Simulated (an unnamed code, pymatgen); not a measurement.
# Powder pattern of Cd2CoS2Cl2

```cif
data_sample
_cell_length_a 4.71443
_cell_length_b 4.71443
_cell_length_c 13.36275
_cell_angle_alpha 90.0000
_cell_angle_beta 90.0000
_cell_angle_gamma 90.0000
_space_group_name_H-M_alt 'I4/mmm'
_space_group_IT_number 139
loop_
_space_group_symop_operation_xyz
  'x,y,z'
  '-x,-y,-z'
  '-y,x,z'
  'y,-x,-z'
  '-x,-y,z'
  'x,y,-z'
  'y,-x,z'
  '-y,x,-z'
  'x,-y,-z'
  '-x,y,z'
  '-y,-x,-z'
  'y,x,z'
  '-x,y,-z'
  'x,-y,z'
  'y,x,-z'
  '-y,-x,z'
  'x+1/2,y+1/2,z+1/2'
  '-x+1/2,-y+1/2,-z+1/2'
  '-y+1/2,x+1/2,z+1/2'
  'y+1/2,-x+1/2,-z+1/2'
  '-x+1/2,-y+1/2,z+1/2'
  'x+1/2,y+1/2,-z+1/2'
  'y+1/2,-x+1/2,z+1/2'
  '-y+1/2,x+1/2,-z+1/2'
  'x+1/2,-y+1/2,-z+1/2'
  '-x+1/2,y+1/2,z+1/2'
  '-y+1/2,-x+1/2,-z+1/2'
  'y+1/2,x+1/2,z+1/2'
  '-x+1/2,y+1/2,-z+1/2'
  'x+1/2,-y+1/2,z+1/2'
  'y+1/2,x+1/2,-z+1/2'
  '-y+1/2,-x+1/2,z+1/2'
loop_
_atom_site_label
_atom_site_type_symbol
_atom_site_fract_x
_atom_site_fract_y
_atom_site_fract_z
_atom_site_occupancy
  Cd1 Cd 0.500000 0.500000 0.11692 1
  Co1 Co 0.000000 0.000000 0.000000 1
  Cl1 Cl 0.000000 0.000000 0.19936 1
  S1 S 0.000000 0.500000 0.000000 1
```

The structure is made up (other elements in a known structure type) and was relaxed with DFT (PBE) in that symmetry; it need not be stable.

Give the powder pattern for Cu Kα1 X-rays, λ = 1.54056 Å, 2θ from 5° to 75° (lines of intensity 2 or more; isotropic B of 0.48 Å² (Cd), 0.76 Å² (Co), 0.89 Å² (Cl) and 0.88 Å² (S)).

```csv
2θ (°),d (Å),I,hkl
13.240,6.6814,28.0,002
19.955,4.4459,32.3,101
26.662,3.3407,3.0,004
26.720,3.3336,100.0,110
27.526,3.2377,40.0,103
29.930,2.9829,2.6,112
38.104,2.3597,36.7,114
38.146,2.3572,76.3,200
38.697,2.3250,87.7,105
40.549,2.2229,6.1,202
43.415,2.0826,9.1,211
47.148,1.9260,3.1,204
47.683,1.9057,17.6,213
51.613,1.7694,2.5,107
54.923,1.6703,5.2,008
55.049,1.6668,23.0,220
55.465,1.6553,54.1,215
56.887,1.6172,2.0,222
62.102,1.4934,4.5,118
62.219,1.4908,15.2,310
62.634,1.4820,3.6,303
65.901,1.4162,3.0,109
65.958,1.4151,2.2,217
68.831,1.3629,9.8,208
68.915,1.3614,11.1,314
69.308,1.3546,12.6,305
70.401,1.3363,2.5,0 0 10
```

The strongest lines are 110 at 26.72°, 105 at 38.70° and 200 at 38.15°. Calculated with pymatgen: kinematic powder X-ray diffraction, neutral independent atoms without anomalous dispersion, Lorentz-polarisation factor of an unpolarised beam without monochromator.

Intensity goes as |F|² × multiplicity × Lorentz-polarisation factor, with F = Σ f exp(−B s²) × Σ exp 2πi(hx + ky + lz) over the elements, s = sin θ/λ (f in electrons):

| hkl | s (Å⁻¹) | Cd: f·T × phase sum | Co: f·T × phase sum | Cl: f·T × phase sum | S: f·T × phase sum | abs F | m | LP | I |
| --- | --- | --- | --- | --- | --- | --- | --- | --- | --- |
| 110 | 0.150 | 41.48 × (4.00) | 22.52 × (2.00) | 13.32 × (4.00) | 12.34 × (-4.00) | 214.9 | 4 | 34.6 | 100.0 |
| 112 | 0.168 | 40.34 × (0.41) | 21.80 × (2.00) | 12.69 × (-3.22) | 11.74 × (-4.00) | 27.8 | 8 | 27.2 | 2.6 |
| 202 | 0.225 | 36.57 × (0.41) | 19.46 × (2.00) | 10.78 × (-3.22) | 10.03 × (4.00) | 59.2 | 8 | 14.0 | 6.1 |

For 110, |F| is 69 % of what all atoms in phase would give; for 112 it is 9 %.

Run times and hardware (Cd2CoS2Cl2), all on 4 threads of Arm Neoverse V2, shared host:

| program | run | level | atoms | k-mesh | cutoff | wall time |
| --- | --- | --- | --- | --- | --- | --- |
| pymatgen | X-ray powder pattern | – | – | – | – | 1.2 s |
| unnamed code | cell relaxation | PBE, spin-polarised | 7 | 9×9×9 | 420 eV | 4.3 min |

[Logs are printed without paths, hosts, clocks, repeated set-up lines and the standing remarks that a program may print on its own settings, such as how far it seeks lower states.]

[A formula made up here can match a known compound.]
